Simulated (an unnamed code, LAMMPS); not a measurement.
# Ni34Al66 (at. %) with crystalline order left by the classical run (62 atoms): cheaper and dearer calculations compared

Aim: see how far forces, energy and pressure of Ni34Al66 (at. %) with crystalline order left by the classical run (62 atoms) move when the settings change, and what each change costs. A setting counts as converged where the r.m.s. difference of forces stays under 1 % of the r.m.s. force.

Method: Kohn-Sham DFT, PBE, PAW (set soft_2), plane waves, in the unnamed code.

## 1. The starting structure

The cell holds 62 atoms: 21 Ni and 41 Al. Its edges and angles: a = 9.624 Å, b = 9.624 Å, c = 9.624 Å, α = 90.0°, β = 90.0°, γ = 90.0°. 62 atoms (21 Ni, 41 Al) placed at random at 3.77 g/cm³, melted at 2400 K for 10 ps at fixed volume with the EAM Ni-Al-H potential (Angelo, Moody and Baskes, Modell. Simul. Mater. Sci. Eng. 3, 289 (1995)). Quenched from 2400 K to 300 K at 5 K/ps and zero pressure, held 5 ps.

Before any run, some limits are plain. The quench rate of 5 K/ps is orders of magnitude faster than experiment, which tends to freeze in extra defects. The starting topology of bonds comes from the classical model, and needn't be the one that DFT or experiment would give.

## 2. Making the structure

A classical potential supplies the starting structure, since it reaches far longer times than DFT.

This step: classical MD, EAM Ni-Al-H potential (Angelo, Moody and Baskes, Modell. Simul. Mater. Sci. Eng. 3, 289 (1995)) (LAMMPS 22 Jul 2025 - Update 4).

The input, in.lmp:

```
# melt-quench of Ni21Al41
units metal
atom_style atomic
boundary p p p
region box block 0 10.1022 0 10.1022 0 10.1022
create_box 2 box
mass 1 58.6934   # Ni
mass 2 26.9815   # Al
create_atoms 1 random 21 825176 NULL overlap 1.84 maxtry 2000
create_atoms 2 random 41 825183 NULL overlap 1.84 maxtry 2000
pair_style eam/alloy
pair_coeff * * NiAlH_jea.eam.alloy Ni Al
neigh_modify delay 0 every 1 check yes
thermo_style custom step time temp pe press density
thermo_modify norm yes
timestep 0.002
thermo 100
min_style cg
minimize 1e-4 1e-4 200 2000
reset_timestep 0
velocity all create 2400 825177 mom yes dist gaussian
fix lim all nve/limit 0.05
fix lan all langevin 2400 2400 0.2 825178 zero yes
thermo 500
run 1000 post no
unfix lim
unfix lan
thermo 833
fix md all nvt temp 2400 2400 0.2
run 5000 post no
unfix md
thermo 21000
fix md all npt temp 2400 300 0.2 iso 0 0 2
run 210000 post no
unfix md
thermo 1250
fix md all npt temp 300 300 0.2 iso 0 0 2
run 2500 post no
unfix md
write_dump all custom glass.dump id type xs ys zs modify sort id
```

The run is started by

```console
$ lmp -in in.lmp -log none -nocite
```

Numbers of over 12 decimals in the logs are rounded to 6 here.

Log:

```text
LAMMPS (22 Jul 2025 - Update 4)
Created orthogonal box = (0 0 0) to (10.1022 10.1022 10.1022)
Created 21 atoms
Created 41 atoms
   Step          Time           Temp          PotEng         Press         Density
         0   0              0             -2.4651859      294810.14      3.7675873
        64   0.128          0             -3.8751713     -72010.244      3.7675873
Minimization stats:
  Stopping criterion = energy tolerance
  Energy initial, next-to-last, final =
     -2.46518587864707  -3.87485127540386  -3.87517131280375
  Force two-norm initial, final = 53.20606 0.40542469
  Iterations, force evaluations = 64 93
   Step          Time           Temp          PotEng         Press         Density
         0   0              2400          -3.8751713     -52404.789      3.7675873
       500   1              2255.3909     -3.6442077      22.837107      3.7675873
      1000   2              2021.7957     -3.6190501     -2067.2139      3.7675873
   Step          Time           Temp          PotEng         Press         Density
      1000   2              2021.7957     -3.6190501     -2067.2139      3.7675873
      1666   3.332          1810.7942     -3.6025403     -4278.9958      3.7675873
      2499   4.998          1931.8574     -3.5672157      7647.4351      3.7675873
      3332   6.664          2776.5743     -3.6703032      3382.2002      3.7675873
      4165   8.33           3192.8968     -3.6200234      17329.371      3.7675873
      4998   9.996          2395.3615     -3.5974864      17340.05       3.7675873
      5831   11.662         2375.4436     -3.5618756      15975.121      3.7675873
[... 1 line left out ...]
   Step          Time           Temp          PotEng         Press         Density
[... 12 lines left out ...]
   Step          Time           Temp          PotEng         Press         Density
    216000   432            313.78666     -3.9628845      4413.2191      4.4572917
    216250   432.5          276.383       -3.9724491     -5018.0725      4.4338885
    217500   435            303.77371     -3.9720526      5580.4863      4.448662
    218500   437            322.13093     -3.9613296     -2498.7165      4.3575853
```

## 3. Plane-wave single point

This run is the reference for what follows, at a cutoff of 420 eV.

The input, input.yaml:

```yaml
crystal:
  lattice:
    - [9.62399, 0.0, 0.0]
    - [0.0, 9.62399, 0.0]
    - [0.0, 0.0, 9.62399]
  atoms:
    - { symbol: Ni, position: [0.46564, 0.27496, 0.48729], spin: 0.6 }
    - { symbol: Ni, position: [0.31533, 0.07737, 0.16826], spin: 0.6 }
    - { symbol: Ni, position: [0.8782, 0.9919, 0.79913], spin: 0.6 }
    - { symbol: Ni, position: [0.59545, 0.13553, 0.2819], spin: 0.6 }
    - { symbol: Ni, position: [0.42186, 0.71562, 0.78754], spin: 0.6 }
    - { symbol: Ni, position: [0.74993, 0.01424, 0.04032], spin: 0.6 }
    - { symbol: Ni, position: [0.24198, 0.26956, 0.34377], spin: 0.6 }
    - { symbol: Ni, position: [0.54352, 0.8897, 0.90985], spin: 0.6 }
    - { symbol: Ni, position: [0.09764, 0.32024, 0.79895], spin: 0.6 }
    - { symbol: Ni, position: [0.91421, 0.18488, 0.93512], spin: 0.6 }
    - { symbol: Ni, position: [0.12056, 0.02314, 0.329], spin: 0.6 }
    - { symbol: Ni, position: [0.77634, 0.79713, 0.16112], spin: 0.6 }
    - { symbol: Ni, position: [0.13436, 0.62929, 0.37601], spin: 0.6 }
    - { symbol: Ni, position: [0.64781, 0.61049, 0.52167], spin: 0.6 }
    - { symbol: Ni, position: [0.98396, 0.82367, 0.32033], spin: 0.6 }
    - { symbol: Ni, position: [0.84104, 0.62148, 0.33616], spin: 0.6 }
    - { symbol: Ni, position: [0.03106, 0.41566, 0.01177], spin: 0.6 }
    - { symbol: Ni, position: [0.19228, 0.85562, 0.5063], spin: 0.6 }
    - { symbol: Ni, position: [0.19771, 0.11029, 0.58968], spin: 0.6 }
    - { symbol: Ni, position: [0.65781, 0.32668, 0.65224], spin: 0.6 }
    - { symbol: Ni, position: [0.80519, 0.3837, 0.85956], spin: 0.6 }
    - { symbol: Al, position: [0.58613, 0.6369, 0.27623] }
    - { symbol: Al, position: [0.44912, 0.78442, 0.50529] }
    - { symbol: Al, position: [0.90302, 0.22464, 0.68126] }
    - { symbol: Al, position: [0.0705, 0.19438, 0.13922] }
    - { symbol: Al, position: [0.76415, 0.27555, 0.13828] }
    - { symbol: Al, position: [0.27079, 0.82045, 0.25809] }
    - { symbol: Al, position: [0.95913, 0.98033, 0.55672] }
    - { symbol: Al, position: [0.65918, 0.58766, 0.76742] }
    - { symbol: Al, position: [0.96915, 0.55983, 0.81143] }
    - { symbol: Al, position: [0.15695, 0.08357, 0.83616] }
    - { symbol: Al, position: [0.86108, 0.45244, 0.56743] }
    - { symbol: Al, position: [0.79174, 0.53314, 0.06932] }
    - { symbol: Al, position: [0.25121, 0.55297, 0.88505] }
    - { symbol: Al, position: [0.37437, 0.95507, 0.70513] }
    - { symbol: Al, position: [0.37103, 0.52577, 0.41084] }
    - { symbol: Al, position: [0.68665, 0.13625, 0.82622] }
    - { symbol: Al, position: [0.27502, 0.544, 0.15782] }
    - { symbol: Al, position: [0.95571, 0.70131, 0.53967] }
    - { symbol: Al, position: [0.44655, 0.47731, 0.66676] }
    - { symbol: Al, position: [0.08408, 0.82363, 0.79499] }
    - { symbol: Al, position: [0.99941, 0.43149, 0.26406] }
    - { symbol: Al, position: [0.22879, 0.63183, 0.62655] }
    - { symbol: Al, position: [0.26665, 0.28685, 0.99445] }
    - { symbol: Al, position: [0.68713, 0.39194, 0.38125] }
    - { symbol: Al, position: [0.00088, 0.22693, 0.4369] }
    - { symbol: Al, position: [0.5322, 0.90149, 0.17604] }
    - { symbol: Al, position: [0.37946, 0.03883, 0.41473] }
    - { symbol: Al, position: [0.83698, 0.04852, 0.27675] }
    - { symbol: Al, position: [0.52964, 0.66436, 0.01435] }
    - { symbol: Al, position: [0.01199, 0.93448, 0.05748] }
    - { symbol: Al, position: [0.78798, 0.78392, 0.9177] }
    - { symbol: Al, position: [0.65559, 0.82931, 0.67663] }
    - { symbol: Al, position: [0.2951, 0.88658, 0.99582] }
    - { symbol: Al, position: [0.38985, 0.21749, 0.73108] }
    - { symbol: Al, position: [0.54914, 0.36077, 0.92068] }
    - { symbol: Al, position: [0.71945, 0.83296, 0.41184] }
    - { symbol: Al, position: [0.20795, 0.36658, 0.57479] }
    - { symbol: Al, position: [0.44004, 0.33082, 0.21478] }
    - { symbol: Al, position: [0.64173, 0.09348, 0.53104] }
    - { symbol: Al, position: [0.51432, 0.13039, 0.02423] }
    - { symbol: Al, position: [0.01964, 0.66474, 0.12155] }
magnetization:
  spin_polarized: true
kpoints:
  mp_grid: { grid: [2, 2, 2] }
hamiltonian:
  xc: pbe
scf:
  occupations: { method: fermi_dirac, width: 0.1 }
  lower_state_search: "off"
output:
  forces: true
  stress: true
  populations: true
  dos:
    method: { smearing: { sigma: 0.15 } }
    de: 0.1
    projected: { site_lists: { Al: [Al], Ni: [Ni] } }
  eigenvalues: true
  write_density: true
  write_potential: true
  volumetric_format: npy
```

The run is started by

```console
$ dft run input.yaml --threads 8 --pin off --max-ram 15872MiB --backend cpu --events-out ev --progress --plain --runs-dir out
```

Log:

```text
Engine: dft, aarch64-unknown-linux-gnu
Pseudopotentials: kind: paw
Pseudopotential: Ni, paw, valence charge 18, recommended cutoff 420 eV (normal), Ni.paw
Pseudopotential: Al, paw, valence charge 3, recommended cutoff 420 eV (normal), Al.paw
Functional definition: PBE
  parameter kappa = 0.804
  parameter beta = 0.066725
  exchange = pbe_x(kappa = kappa, mu = beta*pi^2/3)
  correlation = pbe_c(beta = beta)
Crystal: 62 atoms, lattice volume = 891.385 Å³
Basis set: ecut = 420 eV, 17365 PW (Γ), exchange–correlation on 144×144×144 points (8 copies of the dense FFT grid, shifted against one another)
Bands: 319, of which v1, the nominal top of the filled ones, is band 251 counted from 1 (250 counted from 0)
Symmetry: 1 space group operations
Space group: P1 (ITA 1), of the structure as read, at distance tolerance 9.6e-5 Å
Magnetic group: BNS 1.1 (UNI 1), of the structure as read, at distance tolerance 9.6e-5 Å
k-points: 8
Non-local potential: Ni, projectors of the file, l = 0: 3, l = 1: 2, l = 2: 3, l = 3: 1
Non-local potential: Al, projectors of the file, l = 0: 2, l = 1: 2, l = 2: 1
PAW form: soft (Blöchl's): semilocal exchange-correlation on the pseudo side does not see the compensation charge
PAW one-centre angular grid: Ni, 590 points (default); XC on 64 Gauss nodes
PAW one-centre angular grid: Al, 110 points (default); XC on 64 Gauss nodes
Initial density: superposition of atomic densities (chi_scale 0.1, normalization cell)
Starting moments: Σ|m| = 12.6 μB on 21 of 62 sites
Initial wavefunctions: pseudopotential atomic-orbital guess
Functional: x = pbe(κ = 0.804, μ = 0.219515), c = pbe(β = 0.066725)
SCF iter   1: F=—  HF=-144713.265978 eV  |F-HF|=—  |Δ(HF+E_count)|=         —  Δρ=1.01e-1 (↑3.52e-2 ↓1.01e-1)  dr2=2.21e2  dr2_m=9.75e0  M=1.504 μB ∫|m|=2.350 μB  β_m=0.30  ethr=3.10e-3  ⟨swp⟩=6.4  Hψ=21001  notcnv=0  defer=258
preconditioner: auto → Kerker (q_TF=auto, 2.478 Å⁻¹)  [metal: Δε(μ)=0.004 eV  Ē_g=6.963 eV  σ=0.100 eV  W_gap=0.01  n_scr=250 (ndim 8)  ℏωp=22.7 eV  f_vac=0.000  D(μ)=22.02/eV (n_scr^D=146)]
spin=Collinear: Kerker preconditioning applied to the charge; magnetization (m = ρ↑ − ρ↓) channel mixes plain (no charge-response kernel on spin).
SCF iter   2: F=—  HF=-144697.743975 eV  |F-HF|=—  |Δ(HF+E_count)|=    1.55e1  Δρ=5.02e-2 (↑5.02e-2 ↓2.07e-2)  dr2=3.09e1  dr2_m=3.42e0  M=2.319 μB ∫|m|=3.546 μB  β_m=0.30  ethr=3.10e-3  ⟨swp⟩=3.0  Hψ=10588  notcnv=0  defer=484
SCF iter   3: F=—  HF=-144693.173596 eV  |F-HF|=—  |Δ(HF+E_count)|=    4.57e0  Δρ=3.61e-2 (↑1.26e-2 ↓3.61e-2)  dr2=4.07e1  dr2_m=2.80e0  M=1.340 μB ∫|m|=2.360 μB  β_m=0.30  ethr=3.10e-3  ⟨swp⟩=2.7  Hψ=8672  notcnv=0  defer=424
SCF iter   4: F=—  HF=-144688.355987 eV  |F-HF|=—  |Δ(HF+E_count)|=    4.82e0  Δρ=4.52e-2 (↑4.52e-2 ↓3.58e-2)  dr2=5.66e1  dr2_m=8.74e-1  M=2.334 μB ∫|m|=3.339 μB  β_m=0.30  ethr=3.10e-3  ⟨swp⟩=5.4  Hψ=9906  notcnv=0  defer=426
SCF iter   5: F=—  HF=-144686.939323 eV  |F-HF|=—  |Δ(HF+E_count)|=    1.42e0  Δρ=2.90e-2 (↑2.90e-2 ↓1.18e-2)  dr2=1.29e1  dr2_m=7.34e-1  M=1.609 μB ∫|m|=2.566 μB  β_m=0.30  ethr=3.10e-3  ⟨swp⟩=2.7  Hψ=6347  notcnv=0  defer=403
SCF iter   6: F=—  HF=-144686.452950 eV  |F-HF|=—  |Δ(HF+E_count)|=   4.86e-1  Δρ=1.69e-2 (↑1.69e-2 ↓3.35e-3)  dr2=2.51e0  dr2_m=5.83e-1  M=1.206 μB ∫|m|=2.056 μB  β_m=0.30  ethr=2.58e-3  ⟨swp⟩=2.0  Hψ=5165  notcnv=0  defer=403
SCF iter   7: F=—  HF=-144686.411762 eV  |F-HF|=—  |Δ(HF+E_count)|=   4.12e-2  Δρ=1.01e-2 (↑1.01e-2 ↓5.10e-3)  dr2=4.05e-1  dr2_m=4.25e-1  M=0.929 μB ∫|m|=1.692 μB  β_m=0.30  ethr=5.02e-4  ⟨swp⟩=2.0  Hψ=5665  notcnv=0  defer=416
SCF iter   8: F=—  HF=-144686.406237 eV  |F-HF|=—  |Δ(HF+E_count)|=   5.53e-3  Δρ=8.51e-3 (↑8.51e-3 ↓3.86e-3)  dr2=3.50e-1  dr2_m=2.82e-1  M=0.779 μB ∫|m|=1.445 μB  β_m=0.30  ethr=8.09e-5  ⟨swp⟩=1.0  Hψ=5351  notcnv=0  defer=416
SCF iter   9: F=—  HF=-144686.384239 eV  |F-HF|=—  |Δ(HF+E_count)|=   2.20e-2  Δρ=5.53e-3 (↑5.53e-3 ↓4.49e-3)  dr2=5.26e-2  dr2_m=1.98e-1  M=0.628 μB ∫|m|=1.207 μB  β_m=0.30  ethr=6.98e-5  ⟨swp⟩=1.0  Hψ=4675  notcnv=0  defer=416
SCF iter  10: F=—  HF=-144686.393637 eV  |F-HF|=—  |Δ(HF+E_count)|=   9.40e-3  Δρ=6.25e-3 (↑2.10e-3 ↓6.25e-3)  dr2=1.28e-1  dr2_m=1.40e-1  M=0.499 μB ∫|m|=1.004 μB  β_m=0.30  ethr=1.05e-5  ⟨swp⟩=2.0  Hψ=6716  notcnv=0  defer=416
[...]
spin-set hold released at iteration 10 (site moments contracting): the magnetisation degrees of freedom join the quasi-Newton model from the next iteration; the mixer history was flushed
[...]
SCF iter  28: F=—  HF=-144686.434724 eV  |F-HF|=—  |Δ(HF+E_count)|=   3.17e-9  Δρ=6.51e-6 (↑5.35e-6 ↓6.51e-6)  dr2=9.50e-7  dr2_m=3.18e-8  M=-0.000 μB ∫|m|=0.001 μB  β_m=0.31  ethr=2.40e-10  ⟨swp⟩=2.0  Hψ=6328  notcnv=0  defer=426
SCF iter  29: F=—  HF=-144686.434724 eV  |F-HF|=—  |Δ(HF+E_count)|=   4.34e-8  Δρ=4.63e-6 (↑4.63e-6 ↓2.54e-6)  dr2=3.21e-7  dr2_m=1.61e-8  M=-0.000 μB ∫|m|=0.001 μB  β_m=0.28  ethr=1.90e-10  ⟨swp⟩=2.1  Hψ=5932  notcnv=0  defer=426
SCF iter  30: F=—  HF=-144686.434724 eV  |F-HF|=—  |Δ(HF+E_count)|=   1.32e-8  Δρ=3.03e-6 (↑3.03e-6 ↓1.88e-6)  dr2=1.44e-7  dr2_m=1.14e-8  M=-0.000 μB ∫|m|=0.000 μB  β_m=0.27  ethr=6.40e-11  ⟨swp⟩=2.0  Hψ=5472  notcnv=0  defer=426
iter 31 did not close the SCF: its close was put off for a magnetic moment that had not settled (scf_convergence_deferred on its scf_iter line)
SCF iter  31: F=-144686.434724 eV  HF=-144686.434724 eV  |F-HF|=1.47e-8  |Δ(HF+E_count)|=   2.82e-9  Δρ=1.23e-6 (↑1.23e-6 ↓1.21e-6)  dr2=1.79e-8  dr2_m=5.77e-9  M=-0.000 μB ∫|m|=0.000 μB  β_m=0.37  ethr=2.00e-11  ⟨swp⟩=14.6  Hψ=35496  notcnv=0
iter 32 did not close the SCF: its close was put off for a magnetic moment that had not settled (scf_convergence_deferred on its scf_iter line)
SCF iter  32: F=-144686.434724 eV  HF=-144686.434724 eV  |F-HF|=3.10e-8  |Δ(HF+E_count)|=   4.39e-9  Δρ=1.16e-6 (↑1.16e-6 ↓1.14e-6)  dr2=3.33e-8  dr2_m=2.48e-9  M=-0.000 μB ∫|m|=0.000 μB  β_m=0.37  ethr=3.57e-12  ⟨swp⟩=5.0  Hψ=25935  notcnv=0
iter 33 did not close the SCF: its close was put off for a magnetic moment that had not settled (scf_convergence_deferred on its scf_iter line)
SCF iter  33: F=-144686.434724 eV  HF=-144686.434724 eV  |F-HF|=2.97e-8  |Δ(HF+E_count)|=   3.26e-9  Δρ=1.14e-6 (↑1.14e-6 ↓8.58e-7)  dr2=3.06e-8  dr2_m=7.23e-10  M=-0.000 μB ∫|m|=0.000 μB  β_m=0.31  ethr=3.57e-12  ⟨swp⟩=5.0  Hψ=25706  notcnv=0
SCF iter  34: F=-144686.434724 eV  HF=-144686.434724 eV  |F-HF|=1.70e-8  |Δ(HF+E_count)|=   2.15e-9  Δρ=8.53e-7 (↑8.14e-7 ↓8.53e-7)  dr2=1.95e-8  dr2_m=2.12e-10  M=-0.000 μB ∫|m|=0.000 μB  ethr=3.57e-12  ⟨swp⟩=5.0  Hψ=24989  notcnv=0
WARN: the starting moments were not kept: the SCF closed with an absolute magnetisation of 3.8e-5 μB, where they sum to 12.6 μB in size (21 sites). That is at most 0.1 of that sum. Measured as dr2_m measures the in/out step, that magnetisation stands 1.2e-10 eV from none, [...]
SCF 1 converged in 34 iterations: F = -144686.434724 eV  dr2 = 1.95e-8
  greatest PAW one-centre occupation: 1.001 electrons in one spin orbital (limit 2), on the Ni atom at site 6 (counted from 0), in its partial waves of l = 1
SCF converged after 34 iterations
Magnetization: -0.0000 μB (250.5000 up, 250.5000 down)
Absolute magnetization: 0.0000 μB (∫|ρ↑−ρ↓|, with the PAW one-centre terms)
Spin contamination: 0.0000 ħ² per cell (⟨S²⟩ above its minimum at these occupations)
Per-site moments (μB) at R_I (Å): [(-1.0274134519553378e-6, 1.018777), (-1.1226954826614702e-6, 0.997643), (-1.2483865142556667e-6, 0.948060), (-6.297750972201461e-7, 1.019375), (-5.628965475693855e-7, 0.972946), [...]
Free energy (F): -144686.434724 eV
Harris-Foulkes:  -144686.434724 eV  (|F-HF|=1.70e-8)
Internal energy: -144685.523500 eV  (E = F + TS)
E sigma→0 (E₀):  -144685.979112 eV
Entropy (-TS):   -0.911224 eV (-14.697 meV/atom)
Fermi energy:    10.712062 eV
--- Per-component energies (eV) ---
  E_band       = -8098.306153
  E_kinetic    = 6935.950963
  E_local      = -125063.557652  (includes V_loc(G=0)·N_el)
  E_nonlocal   = 13806.557890
  E_hartree    = 55506.086242
  E_xc         = -3423.621562
  E_vxc        = -3501.676397  (∫ρ·V_xc dr)
  E_paw        = -53443.084582  (= ΣΔE_a)
  E_vpaw       = -11287.796901  (= ΣTr[D̂ρ^β])
  E_aug_tail   = 0.010519  (compensation charges beyond the density's cutoff)
  E_ewald      = -39003.865318
  E_smearing   = -0.911224  (= −TS)
  E_closure    = 0.000000  (closes the sum)
  Σ components = -144686.434724   (vs F -144686.434724, Δ=0.00e0)
--- Forces (eV/Å), atoms counted from 1 ---
  atom   1  Ni    -0.45309608     0.44932966    -0.27386364
  atom   2  Ni     0.25482012     0.19336301    -0.46417042
  atom   3  Ni     0.52083141    -1.64211934    -0.54062585
  atom   4  Ni     0.01845427     0.26448532    -0.14117095
  atom   5  Ni    -0.41312726    -0.66046240    -0.55131712
  atom   6  Ni    -0.57123406     0.42629761    -0.00138875
  atom   7  Ni    -0.84925240     0.06737563     0.24708654
  atom   8  Ni     0.41921294     1.05563330     0.06933456
  atom   9  Ni     1.04611453     0.28366569    -0.62854989
  atom  10  Ni     1.50491646    -0.27693017     1.31686701
  atom  11  Ni    -0.44111199     1.23291843    -0.14203969
  atom  12  Ni    -0.14787087    -0.77964220     0.19633894
  atom  13  Ni     0.72255006    -0.74539609    -0.55039436
  atom  14  Ni    -0.53704434     0.00894283     0.05879466
[...]
atom  61  Al    -0.64968219    -1.09367248     0.56030142
  atom  62  Al     0.32726987     0.40481088     0.17254828
  max |Σ_I F_I| component: 7.46e-6 eV/Å
--- Stress (GPa, compression-positive) ---
       -3.014223       0.895540       0.668071
        0.895540       2.615996      -0.860297
        0.668071      -0.860297       0.012834
  P = ⅓ Tr σ = -0.1285 GPa (-1.285 kbar)
--- Band table (eV; the first three rows and the last of 16) ---
  k-point 0 ↑: bands = ["-92.8669", "-92.7744", "-92.7395", "-92.7214", [... 303 levels ...], "15.2831", "15.3398", "15.3588", "15.4284", "15.5479", "15.5927", "15.6902", "15.7480", "15.8161", "15.8353", "15.8768", "15.9276"]
[...]
--- Löwdin populations: 62 sites ---
  site symbol       q [e]    m [muB]
     0     Ni     17.5227    -0.0000
     1     Ni     17.5177    -0.0000
     2     Ni     17.5630    -0.0000
[...]
61     Al      3.1469    -0.0000
  spilling = 0.008942 (of n_electrons = 501.000000)
```

Wall time 3.1 min (8 threads of Arm Neoverse V2, shared host); peak memory 10 GiB; 24 min of CPU time.

The program notes that starting moments were not kept.

Read from the output:

| Item | Value |
| --- | --- |
| free energy | -144686.4347 eV |
| free energy per atom | -2333.6522 eV/atom |
| SCF cycles | 34 |
| pressure | -0.1285 GPa |
| r.m.s. force component | 0.5818 eV/Å |
| longest force | 2.019 eV/Å |
| Fermi energy | 10.71 eV |
| levels partly filled by over 2 per cent | 174 |
| spilling of the projection | 0.008942 |

The r.m.s. force component of 0.58 eV/Å and the pressure of -0.13 GPa set the scale for the differences below.

(Continued in part 2 of 3.)

[Logs are printed without paths, hosts, clocks, repeated set-up lines and the standing remarks that a program may print on its own settings, such as how far it seeks lower states.]

[Hosts, paths, dates, database ids (printed as entryN), source tags and the programs' standing remarks are cut or masked in the printed files.]
